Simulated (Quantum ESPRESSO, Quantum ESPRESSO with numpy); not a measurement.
# Ba2SeS (invented, started as alpha-NaFeO2): deformation potentials from strained cells, part 2 of 2

Aim: how do the band edges of Ba2SeS (invented, started as alpha-NaFeO2) move and split under small strains? The cell was relaxed beforehand at this level; its volume lies 1.0 % over that of the starting entry.

Quantum ESPRESSO 7.5; DFT PBE, scalar-relativistic, plane waves, SG15 norm-conserving pseudopotentials.

So far. Step 2 (Ground state): At this level the gap is 2.08 eV on the k-mesh of the self-consistent run, which can miss the band edges. Step 3 (Effective masses): The refined gap is 2.076 eV, within a few meV of the value on the ground-state mesh. Spin–orbit coupling is left out, and with these heavy atoms it can move the edges and change the masses.

## (9) Strained cell: along z, +1 %

Contents of bands.in:

```
&control
  verbosity = 'high'
   calculation = 'bands'
   prefix = 'x'
   outdir = './tmp'
   pseudo_dir = './pseudo'
/
&system
  nbnd = 24
   ibrav = 0
   nat = 4
   ntyp = 3
   ecutwfc = 60.0
   occupations = 'fixed'
/
&electrons
  diago_full_acc = .true.
  diago_thr_init = 1.0d-9
   conv_thr = 1.0d-10
   mixing_beta = 0.7
   electron_maxstep = 100
/
ATOMIC_SPECIES
 S      32.0600  S.upf
 Se     78.9710  Se.upf
 Ba    137.3270  Ba.upf
CELL_PARAMETERS angstrom
     2.311898131    1.334775008    7.631909384
    -2.311898131    1.334775008    7.631909384
     0.000000000   -2.669550017    7.631909384
ATOMIC_POSITIONS crystal
 S      0.000000000   0.000000000   0.000000000
 Se     0.500000000   0.500000000   0.500000000
 Ba     0.252753350   0.252753350   0.252753350
 Ba     0.747246650   0.747246650   0.747246650
K_POINTS crystal
 4
   0.000000000  0.500000000  0.500000000 1
   0.500000000  0.000000000  0.500000000 1
   0.500000000  0.500000000  0.000000000 1
   0.000000000  0.000000000  0.000000000 1
```

The run is started by

```bash
$ OMP_NUM_THREADS=1 mpirun -n 4 pw.x -nk 4 -in bands.in > bands.out
```

The program printed:

```text
[banner, memory and clock lines left out]
Program PWSCF v.7.5

     Atomic positions and unit cell read from directory:
     ./tmp/x.save/

     Message from routine setup:
     using ibrav=0 with symmetry is DISCOURAGED, use correct ibrav instead

     G-vector sticks info

     bravais-lattice index     =            0
     lattice parameter (alat)  =      15.2791  a.u.
     unit-cell volume          =     953.5815 (a.u.)^3
     number of atoms/cell      =            4
     number of atomic types    =            3
     number of electrons       =        32.00
[...]
-20.8271 -20.8179  -6.8879  -6.3256  -6.0993  -6.0968  -5.9800  -5.9778
    -5.0318  -4.0605   3.5196   4.3755   4.3953   4.7801   5.2083   5.2615
     7.5222  10.5534  10.7749  10.9843  11.0627  11.3687  11.4430  12.3984

          k = 0.8743-0.5048 0.3531 (  7488 PWs)   bands (ev):

[...]
k = 0.0000 1.0096 0.3531 (  7488 PWs)   bands (ev):

[...]
k = 0.0000 0.0000 0.0000 (  7493 PWs)   bands (ev):

[...]
-5.1278  -4.0550   3.5142   4.3995   4.3995   5.3673   5.4433   5.4433
     8.6234   9.1211   9.1865   9.1865  10.0178  10.0178  10.5794  10.7414

     XML data file, pseudopotentials, collected wavefunctions
```

Run time: 9.6 s. Hardware: 4 MPI ranks of AMD EPYC 9R14 (Zen 4), shared host; peak memory 0.18 GiB.

From the highest filled level of the list; bands 1 to 16 are filled. Levels at the listed points:

| k1 | k2 | k3 | band 14 (eV) | band 15 (eV) | band 16 (eV) | band 17 (eV) | band 18 (eV) | band 19 (eV) |
| --- | --- | --- | --- | --- | --- | --- | --- | --- |
| 0 | 0.5 | 0.5 | -0.6632 | -0.235 | -0.1818 | 2.079 | 5.11 | 5.332 |
| 0.5 | 0 | 0.5 | -0.6632 | -0.235 | -0.1818 | 2.079 | 5.11 | 5.332 |
| 0.5 | 0.5 | 0 | -0.6632 | -0.235 | -0.1818 | 2.079 | 5.11 | 5.332 |
| 0 | 0 | 0 | -0.0759 | 0 | 0 | 3.18 | 3.678 | 3.743 |

## (10) Ground state of the strained cell: along z, -1 %

The opposite sign, so that central differences cancel the even orders.

The cell differs from the one that the last finished run ended in (a 8.085 → 7.943 Å, b 8.085 → 7.943 Å, c 8.085 → 7.943 Å, α 33.2 → 33.8°, β 33.2 → 33.8°, γ 33.2 → 33.8°).

Contents of relax.in:

```
&control
   calculation = 'relax'
   prefix = 'x'
   outdir = './tmp'
   pseudo_dir = './pseudo'
   tprnfor = .true.
   tstress = .true.
   forc_conv_thr = 1.5d-04
   etot_conv_thr = 1.0d-06
   nstep = 40
/
&system
   ibrav = 0
   nat = 4
   ntyp = 3
   ecutwfc = 60.0
   occupations = 'fixed'
   nbnd = 18
/
&electrons
   conv_thr = 1.0d-10
   mixing_beta = 0.7
   electron_maxstep = 100
/
&ions
/
ATOMIC_SPECIES
 S      32.0600  S.upf
 Se     78.9710  Se.upf
 Ba    137.3270  Ba.upf
CELL_PARAMETERS angstrom
     2.311898131    1.334775008    7.480782466
    -2.311898131    1.334775008    7.480782466
     0.000000000   -2.669550017    7.480782466
ATOMIC_POSITIONS crystal
 S      0.000000000   0.000000000   0.000000000
 Se     0.500000000   0.500000000   0.500000000
 Ba     0.252774917   0.252774917   0.252774917
 Ba     0.747225083   0.747225083   0.747225083
K_POINTS automatic
 6 6 6 0 0 0
```

The run is started by

```bash
$ OMP_NUM_THREADS=1 mpirun -n 4 pw.x -nk 4 -in relax.in > relax.out
```

The program printed:

```text
[banner, memory and clock lines left out]
Program PWSCF v.7.5

     Message from routine setup:
     using ibrav=0 with symmetry is DISCOURAGED, use correct ibrav instead

     G-vector sticks info

     bravais-lattice index     =            0
     lattice parameter (alat)  =      15.0098  a.u.
     unit-cell volume          =     934.6987 (a.u.)^3
     number of atoms/cell      =            4
     number of atomic types    =            3
     number of electrons       =        32.00
[...]
bfgs converged in   4 scf cycles and   3 bfgs steps
     (criteria: energy <  1.0E-06 Ry, force <  1.5E-04 Ry/Bohr)

     End of BFGS Geometry Optimization

     Final energy             =    -142.9066469246 Ry

     File ./tmp/x.bfgs deleted, as requested
Begin final coordinates

ATOMIC_POSITIONS (crystal)
[...]
Ba               0.2527967978        0.2527967978        0.2527967978
Ba               0.7472032022        0.7472032022        0.7472032022
End final coordinates

     XML data file, charge density, pseudopotentials, collected wavefunctions
[key lines of the parts left out:]
!    total energy              =    -142.90664692 Ry
convergence has been achieved in   5 iterations
```

It took 1.8 min on 4 MPI ranks; peak memory 0.18 GiB.

No atom moved by 0.005 Å in the relaxation.

## (11) Strained cell: along z, -1 %

bands.in: that of step 9 with these lines changed.

```diff
@@ -27,5 +27,5 @@
 CELL_PARAMETERS angstrom
-     2.311898131    1.334775008    7.631909384
-    -2.311898131    1.334775008    7.631909384
-     0.000000000   -2.669550017    7.631909384
+     2.311898131    1.334775008    7.480782466
+    -2.311898131    1.334775008    7.480782466
+     0.000000000   -2.669550017    7.480782466
 ATOMIC_POSITIONS crystal
@@ -33,4 +33,4 @@
  Se     0.500000000   0.500000000   0.500000000
- Ba     0.252753350   0.252753350   0.252753350
- Ba     0.747246650   0.747246650   0.747246650
+ Ba     0.252796798   0.252796798   0.252796798
+ Ba     0.747203202   0.747203202   0.747203202
 K_POINTS crystal
```

The run is started by

```bash
$ OMP_NUM_THREADS=1 mpirun -n 4 pw.x -nk 4 -in bands.in > bands.out
```

The program printed:

```text
[banner, memory and clock lines left out]
Program PWSCF v.7.5

     Atomic positions and unit cell read from directory:
     ./tmp/x.save/

     Message from routine setup:
     using ibrav=0 with symmetry is DISCOURAGED, use correct ibrav instead

     G-vector sticks info

     bravais-lattice index     =            0
     lattice parameter (alat)  =      15.0098  a.u.
     unit-cell volume          =     934.6987 (a.u.)^3
     number of atoms/cell      =            4
     number of atomic types    =            3
     number of electrons       =        32.00
[...]
-20.5747 -20.5637  -6.7223  -6.1065  -5.8640  -5.8567  -5.7310  -5.7271
    -4.8785  -3.8167   3.6589   4.5256   4.5801   4.9806   5.4186   5.4294
     7.6761  10.7844  11.0169  11.2832  11.2997  11.5957  11.6852  12.7077

          k = 0.8589-0.4959 0.3539 (  7344 PWs)   bands (ev):

[...]
k = 0.0000 0.9918 0.3539 (  7344 PWs)   bands (ev):

[...]
k = 0.0000 0.0000 0.0000 (  7373 PWs)   bands (ev):

[...]
-4.9734  -3.8323   3.6632   4.4998   4.4998   5.5830   5.6042   5.6042
     8.9006   9.3235   9.3235   9.4101  10.2286  10.2286  10.8128  11.0304

     XML data file, pseudopotentials, collected wavefunctions
```

It took 8.6 s on 4 MPI ranks; peak memory 0.18 GiB; 33 s of CPU time.

From the highest filled level of the list; bands 1 to 16 are filled. Levels at the listed points:

| k1 | k2 | k3 | band 14 (eV) | band 15 (eV) | band 16 (eV) | band 17 (eV) | band 18 (eV) | band 19 (eV) |
| --- | --- | --- | --- | --- | --- | --- | --- | --- |
| 0 | 0.5 | 0.5 | -0.6236 | -0.1857 | -0.1748 | 2.072 | 5.18 | 5.413 |
| 0.5 | 0 | 0.5 | -0.6236 | -0.1857 | -0.1748 | 2.072 | 5.18 | 5.413 |
| 0.5 | 0.5 | 0 | -0.6236 | -0.1857 | -0.1748 | 2.072 | 5.18 | 5.413 |
| 0 | 0 | 0 | -0.0212 | 0 | 0 | 3.296 | 3.719 | 3.719 |

## (12) Deformation potentials

Levels of different cells share no zero. Differences between bands need none; single edges are taken against the potential at the nuclei and a deep semicore band.

This step: DFT PBE, scalar-relativistic, plane waves, SG15 norm-conserving pseudopotentials (Quantum ESPRESSO with numpy post-processing).

This step gave:

```yaml
modulus_for_uniform_scaling_voigt: 38.8 GPa
conduction_volume_potential: 4.944 eV, from the deepest semicore band
valence_volume_potential: 3.48 eV, from the deepest semicore band
bulk_modulus: 38.8 GPa
volume_deformation_potential_of_the_gap: 1.464 eV, dE_gap/dlnV
pressure_coefficient_of_the_gap: -37.7 meV/GPa
```

Central differences at +-0.01; hydro per unit volume strain; mean over a degenerate set; potential at the nuclei: smooth potential under a Gaussian of 0.2 Å, mean over atoms; neither reference gives absolute potentials; axial rows are left out, since a level close to the edge can cross it under strain. Deformation, by row:

| strain | band | point | kx (Å⁻¹) | ky (Å⁻¹) | kz (Å⁻¹) | dE/d(strain), from the electrostatic potential at the nuclei (eV) | the same from the deepest semicore band (eV) | lowest branch less the mean (eV) | highest branch less the mean (eV) |
| --- | --- | --- | --- | --- | --- | --- | --- | --- | --- |
| hydro | conduction | F | 0.679 | 0.392 | -0.277 | 3.706 | 4.944 | - | - |
| hydro | valence | Γ | 0 | 0 | 0 | 2.242 | 3.48 | 0 | 0 |

One per cent more volume, by uniform scaling, moves the gap of 2.08 eV by +15 meV.

## (13) Ground state of the strained cell: along x, +1 %

A run of this session that gave no result, listed at the end.

This step: DFT PBE, scalar-relativistic, plane waves, SG15 norm-conserving pseudopotentials (Quantum ESPRESSO 7.5).

The cell differs from the one that the last finished run ended in (a 7.943 → 8.021 Å, b 7.943 → 8.021 Å, c 7.943 → 8.014 Å, α 33.8 → 33.6°, β 33.8 → 33.6°).

relax.in: that of step 10 with these lines changed.

```diff
@@ -31,5 +31,5 @@
 CELL_PARAMETERS angstrom
-     2.311898131    1.334775008    7.480782466
-    -2.311898131    1.334775008    7.480782466
-     0.000000000   -2.669550017    7.480782466
+     2.335017112    1.334775008    7.556345925
+    -2.335017112    1.334775008    7.556345925
+     0.000000000   -2.669550017    7.556345925
 ATOMIC_POSITIONS crystal
```

The run is started by

```bash
$ OMP_NUM_THREADS=1 mpirun -n 4 pw.x -nk 4 -in relax.in > relax.out
```

The program printed:

```text
[banner, memory and clock lines left out]
Program PWSCF v.7.5

     Message from routine setup:
     using ibrav=0 with symmetry is DISCOURAGED, use correct ibrav instead

     G-vector sticks info

     bravais-lattice index     =            0
     lattice parameter (alat)  =      15.1570  a.u.
     unit-cell volume          =     953.5815 (a.u.)^3
     number of atoms/cell      =            4
     number of atomic types    =            3
     number of electrons       =        32.00
     number of Kohn-Sham states=           18
     kinetic-energy cutoff     =      60.0000  Ry
     charge density cutoff     =     240.0000  Ry
     scf convergence threshold =      1.0E-10
     mixing beta               =       0.7000
     number of iterations used =            8  plain     mixing
     energy convergence thresh.=      1.0E-06
     force convergence thresh. =      1.5E-04
     Exchange-correlation= PBE
                           (   1   4   3   4   0   0   0)
     nstep                     =           40

     celldm(1)=  15.157005  celldm(2)=   0.000000  celldm(3)=   0.000000
     celldm(4)=   0.000000  celldm(5)=   0.000000  celldm(6)=   0.000000

     crystal axes: (cart. coord. in units of alat)
               a(1) = (   0.291122   0.166415   0.942101 )
               a(2) = (  -0.291122   0.166415   0.942101 )
               a(3) = (   0.000000  -0.332831   0.942101 )

     reciprocal axes: (cart. coord. in units 2 pi/alat)
               b(1) = (  1.717491  1.001510  0.353819 )
               b(2) = ( -1.717491  1.001510  0.353819 )
               b(3) = ( -0.000000 -2.003020  0.353819 )

     PseudoPot. # 1 for S  read from file:
     ./pseudo/S.upf
     Pseudo is Norm-conserving, Zval =  6.0
     Using radial grid of  602 points,  4 beta functions with:
                l(1) =   0
                l(2) =   0
                l(3) =   1
[...]
PseudoPot. # 2 for Se read from file:
     ./pseudo/Se.upf
     Pseudo is Norm-conserving, Zval =  6.0
     Using radial grid of  602 points,  6 beta functions with:
[...]
PseudoPot. # 3 for Ba read from file:
     ./pseudo/Ba.upf
     Pseudo is Norm-conserving, Zval = 10.0
     Using radial grid of  602 points,  8 beta functions with:
[...]
l(7) =   3
                l(8) =   3

     atomic species   valence    mass     pseudopotential
     S                 6.00    32.06000     S ( 1.00)
     Se                6.00    78.97100     Se( 1.00)
     Ba               10.00   137.32700     Ba( 1.00)

      4 Sym. Ops., with inversion, found

   Cartesian axes

     site n.     atom                  positions (alat units)
         1        S      tau(   1) = (   0.0000000   0.0000000   0.0000000  )
[...]
k = 0.0000 1.3353 0.1179 (  7463 PWs)   bands (ev):

[...]
k = 0.0000 1.0015 0.1769 (  7497 PWs)   bands (ev):

[...]
k = 1.4312-0.5008-0.0000 (  7474 PWs)   bands (ev):

[...]
k = 1.4312 0.1669-0.1179 (  7480 PWs)   bands (ev):

[...]
k = 1.1450-0.0000-0.0000 (  7509 PWs)   bands (ev):

[...]
k = 1.1450-0.3338 0.0590 (  7480 PWs)   bands (ev):

[...]
k = 1.1450-0.6677 0.1179 (  7487 PWs)   bands (ev):

[...]
k = 1.1450 1.0015-0.1769 (  7496 PWs)   bands (ev):

[...]
k =-0.0000-1.3353-0.2948 (  7479 PWs)   bands (ev):

[...]
k =-0.0000-1.6692-0.2359 (  7474 PWs)   bands (ev):

[...]
8.6056   9.2158

          k =-0.0000 0.0000-0.5307 (  7478 PWs)   bands (ev):

   -20.8466 -20.8386  -6.5472  -6.5384  -5.9713  -5.9704  -5.9595  -5.9587
    -4.5647  -4.3866   4.2022   4.3343   4.6166   4.6394   5.0059   5.0337
     9.2028   9.3727

     highest occupied, lowest unoccupied level (ev):     5.4397    7.5203

!    total energy              =    -142.90665071 Ry
     estimated scf accuracy    <          1.7E-13 Ry

     The total energy is the sum of the following terms:
     one-electron contribution =     -17.23517271 Ry
     hartree contribution      =      19.49775282 Ry
     xc contribution           =     -23.60031292 Ry
     ewald contribution        =    -121.56891790 Ry

     convergence has been achieved in   5 iterations

     Forces acting on atoms (cartesian axes, Ry/au):

[...]
atom    3 type  3   force =    -0.00000000   -0.00015342   -0.00003249
     atom    4 type  3   force =     0.00000000    0.00015342    0.00003249

     Total force =     0.000222     Total SCF correction =     0.000001

     Computing stress (Cartesian axis) and pressure

          total   stress  (Ry/bohr**3)                   (kbar)     P=       -3.74
[...]
-0.00000000  -0.00001449  -0.00000496           -0.00       -2.13       -0.73
  -0.00000000  -0.00000496  -0.00001709           -0.00       -0.73       -2.51

     Energy error            =      1.1E-07 Ry
     Gradient error          =      1.5E-04 Ry/Bohr

     number of scf cycles    =   4
     number of bfgs steps    =   3

     energy             old  =    -142.9066506044 Ry
     energy             new  =    -142.9066507134 Ry

     CASE: energy            _new < energy            _old

     new trust radius        =       0.0004930118 bohr
     new conv_thr            =            1.0E-12 Ry

ATOMIC_POSITIONS (crystal)
[...]
Ba               0.2526881598        0.2526881598        0.2529231754
Ba               0.7473118402        0.7473118402        0.7470768246

     Writing config-only to output data dir ./tmp/x.save/ :
     XML data file
     NEW-OLD atomic charge density approx. for the potential

     per-process dynamical memory:   114.2 Mb

     Self-consistent Calculation

     iteration #  1     ecut=    60.00 Ry     beta= 0.70
     Davidson diagonalization with overlap
     ethr =  1.00E-06,  avg # of iterations =  1.0

     Threshold (ethr) on eigenvalues was too large:
     Diagonalizing with lowered threshold

     Davidson diagonalization with overlap
```

Elapsed: 3.8 min, on 4 MPI ranks; peak memory 0.18 GiB.

The run was cut off at the time limit before the relaxation met all its tests.

## (14) Outcome

| Property | Result |
| --- | --- |
| modulus for uniform scaling (Voigt) | 38.8 GPa |
| conduction volume potential | 4.944 eV, from the deepest semicore band |
| valence volume potential | 3.48 eV, from the deepest semicore band |
| bulk modulus | 38.8 GPa |
| volume deformation potential of the gap | 1.464 eV, dE_gap/dlnV |
| pressure coefficient of the gap | -37.7 meV/GPa |

What this shows: The gap changes by 1.46 eV per unit of uniform volume strain, and by -38 meV per GPa of hydrostatic pressure. Uniform shrinking of the cell narrows the gap. Differences between bands need no reference. Shifts of a single edge depend on the reference, and neither one used here is absolute. Spin–orbit coupling is left out, which can shift and split bands of the heavier elements. The structure was built on a prototype and is not known to exist; its stability against other structures was not tested.

[Launcher and loader lines and one remark on files are left out of these logs.]

[Logs are printed without paths, hosts, clocks, repeated set-up lines and the standing remarks that a program may print on its own settings, such as how far it seeks lower states.]

[Hosts, paths, dates, database ids (printed as entryN), source tags and the programs' standing remarks are cut or masked in the printed files.]
